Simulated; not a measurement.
# Gap series from Be(0001) / 3.5 Å vacuum / Be(0001)

Aim: how fast does the conductance fall with the vacuum gap, starting from Be(0001) / 3.5 Å vacuum / Be(0001)?

Calculated with an electronic-structure code; plane-wave DFT, PBEsol, PAW files; density and current solved under bias between two reservoirs (Landauer), atoms on ideal sites.

**1. The starting structure**

The cell holds 28 atoms: 28 Be. Its edges and angles: a = 2.287 Å, b = 2.287 Å, c = 64.083 Å, α = 90.0°, β = 90.0°, γ = 120.0°. It derives from Be. Regions: left lead, 14 atoms (14 Be); right lead, 14 atoms (14 Be). Vacuum lies along c.

**2. The sweep at 3.5 Å**

The density is solved on a 10×10 mesh with one point along the slab's normal, since vacuum closes the cell; the transmission takes a finer 22×22 mesh, because tunnelling weighs small parts of the zone. The current is taken at 300 K, and the energy step of 0.036 eV resolves that Fermi function; the density is filled with the wider smearing of 0.1 eV, which the coarser mesh needs. The outer part of each lead acts as a reservoir.

File input.yaml:

```yaml
crystal:
  lattice:
    - [2.2866, 0.0, 0.0]
    - [-1.1433, 1.9802536883, 0.0]
    - [0.0, 0.0, 64.0829]
  atoms:
    - { symbol: Be, position: [0.3333333333, 0.6666666667, 0.1092335085] }
    - { symbol: Be, position: [0.6666666667, 0.3333333333, 0.137191825] }
    - { symbol: Be, position: [0.3333333333, 0.6666666667, 0.1651501415] }
    - { symbol: Be, position: [0.6666666667, 0.3333333333, 0.193108458] }
    - { symbol: Be, position: [0.3333333333, 0.6666666667, 0.2210667744] }
    - { symbol: Be, position: [0.6666666667, 0.3333333333, 0.2490250909] }
    - { symbol: Be, position: [0.3333333333, 0.6666666667, 0.2769834074] }
    - { symbol: Be, position: [0.6666666667, 0.3333333333, 0.3049417239] }
    - { symbol: Be, position: [0.3333333333, 0.6666666667, 0.3329000404] }
    - { symbol: Be, position: [0.6666666667, 0.3333333333, 0.3608583569] }
    - { symbol: Be, position: [0.3333333333, 0.6666666667, 0.3888166734] }
    - { symbol: Be, position: [0.6666666667, 0.3333333333, 0.4167749899] }
    - { symbol: Be, position: [0.3333333333, 0.6666666667, 0.4447333064] }
    - { symbol: Be, position: [0.6666666667, 0.3333333333, 0.4726916229] }
    - { symbol: Be, position: [0.6666666667, 0.3333333333, 0.5273083771] }
    - { symbol: Be, position: [0.3333333333, 0.6666666667, 0.5552666936] }
    - { symbol: Be, position: [0.6666666667, 0.3333333333, 0.5832250101] }
    - { symbol: Be, position: [0.3333333333, 0.6666666667, 0.6111833266] }
    - { symbol: Be, position: [0.6666666667, 0.3333333333, 0.6391416431] }
    - { symbol: Be, position: [0.3333333333, 0.6666666667, 0.6670999596] }
    - { symbol: Be, position: [0.6666666667, 0.3333333333, 0.6950582761] }
    - { symbol: Be, position: [0.3333333333, 0.6666666667, 0.7230165926] }
    - { symbol: Be, position: [0.6666666667, 0.3333333333, 0.7509749091] }
    - { symbol: Be, position: [0.3333333333, 0.6666666667, 0.7789332256] }
    - { symbol: Be, position: [0.6666666667, 0.3333333333, 0.806891542] }
    - { symbol: Be, position: [0.3333333333, 0.6666666667, 0.8348498585] }
    - { symbol: Be, position: [0.6666666667, 0.3333333333, 0.862808175] }
    - { symbol: Be, position: [0.3333333333, 0.6666666667, 0.8907664915] }
kpoints:
  mp_grid: { grid: [10, 10, 1] }
hamiltonian:
  xc: pbesol
scf:
  occupations: { method: fermi_dirac, width: 0.1 }
  max_iter: 80
output:
  current_voltage:
    leads: [[6, 8], [20, 22]]
    bias: [0.25, 0.5, 1.0]
    kmesh: [22, 22]
    de: 0.036
    electrode_ends: [13, 14]
  write_potential: true
  write_density: true
  volumetric_format: npy
  elf: true
```

On the command line:

```bash
dft run input.yaml --threads 8 --pin off --max-ram 14336MiB --backend cpu --events-out ev --progress --plain --runs-dir out
```

Numbers of over 12 decimals in the logs are rounded to 6 here.

Log:

```text
Engine: dft, x86_64-unknown-linux-gnu
Pseudopotentials: kind: paw
Pseudopotential: Be, paw, valence charge 2, recommended cutoff 420 eV (normal), Be.paw
Functional definition: PBEsol
  exchange = pbesol_x
  correlation = pbesol_c
Crystal: 28 atoms, lattice volume = 290.170 Å³
Basis set: ecut = 420 eV, 5663 PW (Γ)
Bands: 56, of which v1, the nominal top of the filled ones, is band 28 counted from 1 (27 counted from 0)
Symmetry: 12 space group operations
Space group: P-6m2 (ITA 187), of the structure as read, at distance tolerance 6.6e-5 Å
k-points: 14 of 100 (time reversal used)
Non-local potential: Be, projectors of the file, l = 0: 2, l = 1: 2, l = 2: 1
PAW form: soft (Blöchl's): semilocal exchange-correlation on the pseudo side does not see the compensation charge
PAW frozen core: Be, regenerated for the run's functional, and the local potential with it (the file was generated under x = pbe(κ = 0.804, μ = 0.219515), c = pbe(β = 0.066725))
PAW one-centre angular grid: Be, 110 points (default); XC on 64 Gauss nodes
Initial density: superposition of atomic densities (neutral atoms: chi_scale 0, normalization atom), corrected by the library's trained network
Initial wavefunctions: pseudopotential atomic-orbital guess
Functional: x = pbesol(κ = 0.804, μ = 0.123457), c = pbesol(β = 0.046)
SCF iter   1: F=—  HF=-2527.465594 eV  |F-HF|=—  |Δ(HF+E_count)|=         —  Δρ=3.71e-3  dr2=5.30e0  ethr=1.77e-3  ⟨swp⟩=9.5  Hψ=5642  notcnv=0  defer=145
preconditioner: auto → LDOS  [metal: Δε(μ)=0.037 eV  Ē_g=9.381 eV  σ=0.100 eV  W_gap=0.09  n_scr=42 (ndim 8)  ℏωp=16.3 eV  f_vac=0.159  D(μ)=4.76/eV (n_scr^D=34)  β→1.0]
SCF iter   2: F=—  HF=-2527.391803 eV  |F-HF|=—  |Δ(HF+E_count)|=   7.38e-2  Δρ=1.17e-3  dr2=2.51e-1  ethr=1.77e-3  ⟨swp⟩=1.6  Hψ=946  notcnv=0  defer=134
SCF iter   3: F=—  HF=-2527.388279 eV  |F-HF|=—  |Δ(HF+E_count)|=   3.52e-3  Δρ=2.67e-4  dr2=1.04e-2  ethr=4.48e-4  ⟨swp⟩=1.2  Hψ=625  notcnv=0  defer=138
SCF iter   4: F=—  HF=-2527.388132 eV  |F-HF|=—  |Δ(HF+E_count)|=   1.46e-4  Δρ=4.54e-5  dr2=1.59e-4  ethr=1.86e-5  ⟨swp⟩=1.6  Hψ=717  notcnv=0  defer=138
SCF iter   5: F=—  HF=-2527.388129 eV  |F-HF|=—  |Δ(HF+E_count)|=   3.41e-6  Δρ=1.83e-5  dr2=2.81e-6  ethr=2.83e-7  ⟨swp⟩=2.2  Hψ=975  notcnv=0  defer=138
SCF iter   6: F=—  HF=-2527.388158 eV  |F-HF|=—  |Δ(HF+E_count)|=   2.92e-5  Δρ=5.39e-6  dr2=2.69e-7  ethr=1.79e-10  ⟨swp⟩=22.0  Hψ=5728  notcnv=0
SCF iter   7: F=-2527.388158 eV  HF=-2527.388158 eV  |F-HF|=6.07e-8  |Δ(HF+E_count)|=   1.34e-8  Δρ=1.96e-6  dr2=7.14e-8  ethr=1.79e-10  ⟨swp⟩=3.1  Hψ=1540  notcnv=0
SCF 1 converged in 7 iterations: F = -2527.388158 eV  dr2 = 7.14e-8
  greatest PAW one-centre occupation: 0.365 electrons in one spin orbital (limit 2), on the Be atom at site 26 (counted from 0), in its partial waves of l = 0
bias +0 V, iteration  1: dr2 4.25e-2 eV, mean Fermi level 4.8473 eV
bias +0 V, iteration  2: dr2 7.04e-4 eV, mean Fermi level 4.8513 eV
bias +0 V, iteration  3: dr2 6.47e-5 eV, mean Fermi level 4.8508 eV
bias +0 V, iteration  4: dr2 5.63e-7 eV, mean Fermi level 4.8509 eV
bias +0 V, iteration  5: dr2 7.16e-8 eV, mean Fermi level 4.8509 eV
bias +0.25 V, iteration  1: dr2 9.29e0 eV, mean Fermi level 4.8467 eV
bias +0.25 V, iteration  2: dr2 9.35e-1 eV, mean Fermi level 4.8446 eV
bias +0.25 V, iteration  3: dr2 2.69e-2 eV, mean Fermi level 4.8468 eV
bias +0.25 V, iteration  4: dr2 1.17e-3 eV, mean Fermi level 4.8467 eV
bias +0.25 V, iteration  5: dr2 1.79e-5 eV, mean Fermi level 4.8467 eV
bias +0.25 V, iteration  6: dr2 1.45e-6 eV, mean Fermi level 4.8467 eV
bias +0.25 V, iteration  7: dr2 1.72e-7 eV, mean Fermi level 4.8467 eV
bias +0.25 V, iteration  8: dr2 3.91e-8 eV, mean Fermi level 4.8467 eV
bias +0.5 V, iteration  1: dr2 1.34e-1 eV, mean Fermi level 4.8383 eV
bias +0.5 V, iteration  2: dr2 5.11e-3 eV, mean Fermi level 4.8398 eV
bias +0.5 V, iteration  3: dr2 2.64e-4 eV, mean Fermi level 4.8393 eV
bias +0.5 V, iteration  4: dr2 2.17e-5 eV, mean Fermi level 4.8393 eV
bias +0.5 V, iteration  5: dr2 5.64e-7 eV, mean Fermi level 4.8393 eV
bias +0.5 V, iteration  6: dr2 1.62e-7 eV, mean Fermi level 4.8393 eV
bias +0.5 V, iteration  7: dr2 3.21e-8 eV, mean Fermi level 4.8393 eV
bias +1 V, iteration  1: dr2 2.80e-2 eV, mean Fermi level 4.8251 eV
bias +1 V, iteration  2: dr2 6.28e-3 eV, mean Fermi level 4.8278 eV
bias +1 V, iteration  3: dr2 1.57e-3 eV, mean Fermi level 4.8268 eV
bias +1 V, iteration  4: dr2 2.82e-4 eV, mean Fermi level 4.8270 eV
bias +1 V, iteration  5: dr2 5.91e-6 eV, mean Fermi level 4.8270 eV
bias +1 V, iteration  6: dr2 2.44e-6 eV, mean Fermi level 4.8270 eV
bias +1 V, iteration  7: dr2 8.54e-7 eV, mean Fermi level 4.8270 eV
bias +1 V, iteration  8: dr2 5.50e-7 eV, mean Fermi level 4.8270 eV
bias +1 V, iteration  9: dr2 8.15e-8 eV, mean Fermi level 4.8270 eV
transmission: 155 of 1508 steps passed
transmission: 316 of 1508 steps passed
[...]
transmission: 1508 of 1508 steps passed
WARN: The output density's exchange-correlation potential varies sharply where the density is thin. Do not read a vacuum level from v_tot or v_xc, or from such a field of the output density. On a cell that repeats whose density bears no net charge and no dipole along the vacuum's axis use v_es (v_loc + v_h of the components); under efield.dipole_correction with no amplitude use v_es + v_field, which holds any externa [...]
SCF converged after 7 iterations
Free energy (F): -2527.388158 eV
Harris-Foulkes:  -2527.388158 eV  (|F-HF|=6.07e-8)
Internal energy: -2527.211323 eV  (E = F + TS)
E sigma→0 (E₀):  -2527.299741 eV
Entropy (-TS):   -0.176835 eV (-6.316 meV/atom)
Fermi energy:    4.850736 eV
--- Per-component energies (eV) ---
  E_band       = 13.791039
  E_kinetic    = 571.377347
  E_local      = -21279.146249  (includes V_loc(G=0)·N_el)
  E_nonlocal   = 123.150904
  E_hartree    = 10605.740212
  E_xc         = -544.191507
  E_vxc        = -575.554059  (∫ρ·V_xc dr)
  E_paw        = -1601.766265  (= ΣΔE_a)
  E_vpaw       = -37.507733  (= ΣTr[D̂ρ^β])
  E_aug_tail   = -0.000019  (compensation charges beyond the density's cutoff)
  E_ewald      = 9597.357377
  E_core_change = 0.266877  (= ΣΔE_core)
  E_smearing   = -0.176835  (= −TS)
  E_closure    = -0.000000  (closes the sum)
  Σ components = -2527.388158   (vs F -2527.388158, Δ=0.00e0)
--- Band table (eV; the first three rows and the last of 14) ---
  k-point 0: bands = [... 24 lower, 0.2777, 0.3352, 1.2357, 2.2691, 2.2693, 3.1559, 6.4595, 6.5172, ... 24 higher]
  k-point 1: bands = [... 24 lower, 0.6232, 0.6846, 1.5901, 2.5953, 2.5955, 3.4406, 6.5586, 6.6205, ... 24 higher]
  k-point 2: bands = [... 24 lower, 1.6396, 1.7146, 2.6416, 3.5500, 3.5511, 4.2596, 6.7743, 6.8540, ... 24 higher]
  k-point 13: bands = [... 24 lower, 4.6255, 4.6302, 4.6715, 4.6717, 4.8168, 4.8236, 4.9189, 4.9667, ... 24 higher]
--- Current–voltage curve ---
  leads      : [6, 8] from 7.00 to 30.29 and [20, 22] from 33.79 to 57.08 Å, reservoirs outside 21.82 and 42.26
  electrodes : end at 30.29 and 33.79 Å
  density    : 81 bands, filled at a thermal energy of 1.000e-1 eV; current at 300 K
  bias (V)   current (A)   every other point   every other energy   edges, levels   drop (V)   electrons moved   misfit (meV)   iterations
        +0      0.0000e0            0.0000e0             0.0000e0        0.0000e0     +0.000            0.00e0           66.2   5
     +0.25     5.5271e-7           4.6656e-7            5.5281e-7      1.5520e-12     +0.193           6.65e-4           80.6   8
      +0.5     8.8647e-7           9.1624e-7            8.8668e-7      2.2293e-11     +0.426           1.98e-3           89.9   7
        +1     1.4226e-6           1.5012e-6            1.4222e-6      2.8776e-11     +0.872           5.68e-3          109.5   9
  At 0 V the conductance is 2.5913e-6 S, 5.7228e13 S/m².
```

Wall time 26 s (8 threads of Intel Xeon 6975P-C (Granite Rapids), shared host); peak memory 1.4 GiB.

In the SCF lines HF is the Harris–Foulkes energy and dr2 the Hartree energy of the density residual, in eV; the loop may stop once dr2 is under the threshold and the program's other checks hold. Hψ counts applications of the Hamiltonian.

Numbers from this step:

```yaml
free_energy: -2527.3882 eV
energy_at_zero_smearing: -2527.2997 eV
fermi_energy: 4.851 eV
conductance_at_0_v: 5.72e13 S/m²
conductance_at_0_v_per_cell: 0.03344 G₀
current_at_0p25_v: 5.53e-7 A
voltage_drop_at_0p25_v: 0.1930 V
current_at_0p5_v: 8.86e-7 A
voltage_drop_at_0p5_v: 0.4263 V
current_at_1_v: 1.42e-6 A
voltage_drop_at_1_v: 0.8721 V
cell_area: 4.528 Å²
i_v_at_the_lowest_positive_bias_per_cell: 0.02853 G₀
```

Cell area 4.528 Å². The current through one cell, I by bias:

| bias (V) | current through one cell, I (μA) |
| --- | --- |
| 0.000 | 0 |
| 0.250 | 0.553 |
| 0.500 | 0.886 |
| 1.000 | 1.42 |

Curves for up to five of the biases; the window between the two Fermi levels is ±V/2. Transmission per spin, zone mean against energy, zero at the mean Fermi level; read off at these points:

| energy (eV) | 0 V | 0.25 V | 0.5 V | 1 V |
| --- | --- | --- | --- | --- |
| -0.792 | - | - | - | 0.0271 |
| -0.720 | - | - | - | 0.0279 |
| -0.648 | - | - | - | 0.0289 |
| -0.612 | - | - | - | 0.0306 |
| -0.540 | - | - | 0.0328 | 0.0257 |
| -0.468 | - | - | 0.0335 | 0.0271 |
| -0.396 | - | 0.0375 | 0.0378 | 0.0235 |
| -0.360 | - | 0.0380 | 0.0426 | 0.0238 |
| -0.288 | 0.0424 | 0.0431 | 0.0307 | 0.0237 |
| -0.216 | 0.0487 | 0.0332 | 0.0271 | 0.0154 |
| -0.144 | 0.0601 | 0.0340 | 0.0278 | 0.0159 |
| -0.108 | 0.0365 | 0.0302 | 0.0264 | 0.0161 |
| -0.036 | 0.0321 | 0.0310 | 0.0183 | 0.0155 |
| 0.000 | 0.0326 | 0.0303 | 0.0187 | 0.0149 |
| 0.036 | 0.0331 | 0.0302 | 0.0191 | 0.0151 |
| 0.108 | 0.0331 | 0.0213 | 0.0198 | 0.0198 |
| 0.144 | 0.0327 | 0.0219 | 0.0201 | 0.0212 |
| 0.216 | 0.0242 | 0.0233 | 0.0200 | 0.0172 |
| 0.288 | 0.0265 | 0.0247 | 0.0200 | 0.0196 |
| 0.360 | - | 0.0268 | 0.0212 | 0.0117 |
| 0.396 | - | 0.0254 | 0.0253 | 0.0112 |
| 0.468 | - | - | 0.0107 | 0.0148 |
| 0.540 | - | - | 0.00521 | 0.0157 |
| 0.612 | - | - | - | 0.0125 |
| 0.648 | - | - | - | 0.0102 |
| 0.720 | - | - | - | 0.0105 |
| 0.792 | - | - | - | 0.0107 |

Open channels of the leads at 0 V, zone mean against energy, zero at the Fermi level:

| energy (eV) | channels left | channels right |
| --- | --- | --- |
| -0.288 | 0.248 | 0.248 |
| -0.252 | 0.223 | 0.223 |
| -0.216 | 0.223 | 0.223 |
| -0.180 | 0.223 | 0.223 |
| -0.144 | 0.223 | 0.223 |
| -0.108 | 0.198 | 0.198 |
| -0.072 | 0.198 | 0.198 |
| -0.036 | 0.186 | 0.186 |
| 0.000 | 0.186 | 0.186 |
| 0.036 | 0.186 | 0.186 |
| 0.072 | 0.186 | 0.186 |
| 0.108 | 0.161 | 0.161 |
| 0.144 | 0.161 | 0.161 |
| 0.180 | 0.136 | 0.136 |
| 0.216 | 0.136 | 0.136 |
| 0.252 | 0.136 | 0.136 |
| 0.288 | 0.136 | 0.136 |

Hartree potential energy less that at 0 V, planar mean against z:

| z (Å) | 0.25 V (eV) | 0.5 V (eV) | 1 V (eV) |
| --- | --- | --- | --- |
| 0 | -0.00434 | -0.0103 | -0.0205 |
| 2 | 0.0410 | 0.0801 | 0.160 |
| 4 | 0.0860 | 0.170 | 0.340 |
| 6 | 0.120 | 0.238 | 0.476 |
| 8 | 0.122 | 0.240 | 0.480 |
| 10 | 0.121 | 0.239 | 0.478 |
| 12 | 0.120 | 0.237 | 0.473 |
| 14 | 0.117 | 0.232 | 0.465 |
| 16 | 0.112 | 0.226 | 0.454 |
| 18 | 0.106 | 0.219 | 0.443 |
| 20 | 0.100 | 0.213 | 0.432 |
| 22 | 0.0947 | 0.208 | 0.427 |
| 24 | 0.0930 | 0.208 | 0.430 |
| 26 | 0.0917 | 0.209 | 0.433 |
| 28 | 0.0892 | 0.214 | 0.444 |
| 30 | 0.0803 | 0.202 | 0.421 |
| 32 | 0.0131 | 0.0467 | 0.0709 |
| 34 | -0.0469 | -0.117 | -0.256 |
| 36 | -0.0803 | -0.193 | -0.392 |
| 38 | -0.0832 | -0.198 | -0.411 |
| 40 | -0.0923 | -0.211 | -0.435 |
| 42 | -0.0954 | -0.213 | -0.434 |
| 44 | -0.102 | -0.220 | -0.444 |
| 46 | -0.109 | -0.229 | -0.461 |
| 48 | -0.118 | -0.242 | -0.484 |
| 50 | -0.124 | -0.252 | -0.504 |
| 52 | -0.127 | -0.258 | -0.516 |
| 54 | -0.128 | -0.260 | -0.520 |
| 56 | -0.129 | -0.261 | -0.520 |
| 58 | -0.128 | -0.258 | -0.512 |
| 60 | -0.0966 | -0.194 | -0.386 |
| 62 | -0.0516 | -0.104 | -0.208 |

Valence density in the ca plane at fractional y = 0.333, with atoms of Be within 0.2 Å of it. It is the smooth field of the valence electrons, not physical close to the nuclei.

Ten even steps from '0' (0.00 e/Å³) to '9' (0.28 e/Å³), each cell a mean:
```
99999878999999987999999998899999631000000000
99999647999999964899999985589999631000000000
99999527999999953799999984389999631000000000
99999758999999965899999986589999631000000000
99999889999999988999999998899998631000000000
88888998888888899888888889988898631000000000
88888898888888889888888889988888631000000000
88888999888888899988898889988898631000000000
```
Columns run along c (16.0 Å, from fractional 0.72 to 0.97 of the cell), rows up along a (2.3 Å). Atoms in or near the plane, at fractional coordinates: Be at (0.75, 0.67), Be at (0.81, 0.67), Be at (0.86, 0.67).

ELF in the ca plane at fractional y = 0.333, with atoms of Be within 0.2 Å of it. It is the smooth field of the valence electrons, not physical close to the nuclei.

Ten even steps from '0' (0.00) to '9' (0.83), each cell a mean:
```
77776213677777521477777752147789986410000000
88885001688887400268888730027899986420000000
99884001589987300168998720027899987420000000
88885002688887400268888730037899986420000000
76776435776677643577667753357778876310000000
54567666764456766676445666666556775310000000
43467777763346777765335677776545665310000000
54567656765457765676546766666666775310000000
```
Columns run along c (16.0 Å, from fractional 0.72 to 0.97 of the cell), rows up along a (2.3 Å). Atoms in or near the plane, at fractional coordinates: Be at (0.75, 0.67), Be at (0.81, 0.67), Be at (0.86, 0.67).

Electrostatic potential energy in the ca plane at fractional y = 0.333, with atoms of Be within 0.2 Å of it. With pseudopotentials it is smooth inside the atoms' cores, unlike the true potential.

Ten even steps from '0' (-33 eV) to '9' (10 eV), each cell a mean:
```
87887425788788632578878863268888899999999999
88886102688888500278888840037888999999999999
88885001688888400178888730027888999999999999
88886102788888510378888850047888999999999999
77787546887788754688778875578877899999999999
76788778886678877887667887788766799999999999
65688888876578888887657888888766789999999999
76788777887678877788767887788876899999999999
```
Columns run along c (16.0 Å, from fractional 0.72 to 0.97 of the cell; values clipped at the 3rd and 97th percentile), rows up along a (2.3 Å). Atoms in or near the plane, at fractional coordinates: Be at (0.75, 0.67), Be at (0.81, 0.67), Be at (0.86, 0.67).

I/V at 0.25 V is 0.02853 G0 per cell.

By hand: at 1 V the transmission averages 0.0181 per spin between −V/2 and V/2, so I ≈ G0 T V = 7.748×10⁻⁵ S × 0.0181 × 1 V = 1.4e-6 A, against 1.4e-6 A from the program's sum.

[end of part 1 of 2]

[Logs are printed without paths, hosts, clocks, repeated set-up lines and the standing remarks that a program may print on its own settings, such as how far it seeks lower states.]

[Hosts, paths, dates, database ids (printed as entryN), source tags and the programs' standing remarks are cut or masked in the printed files.]
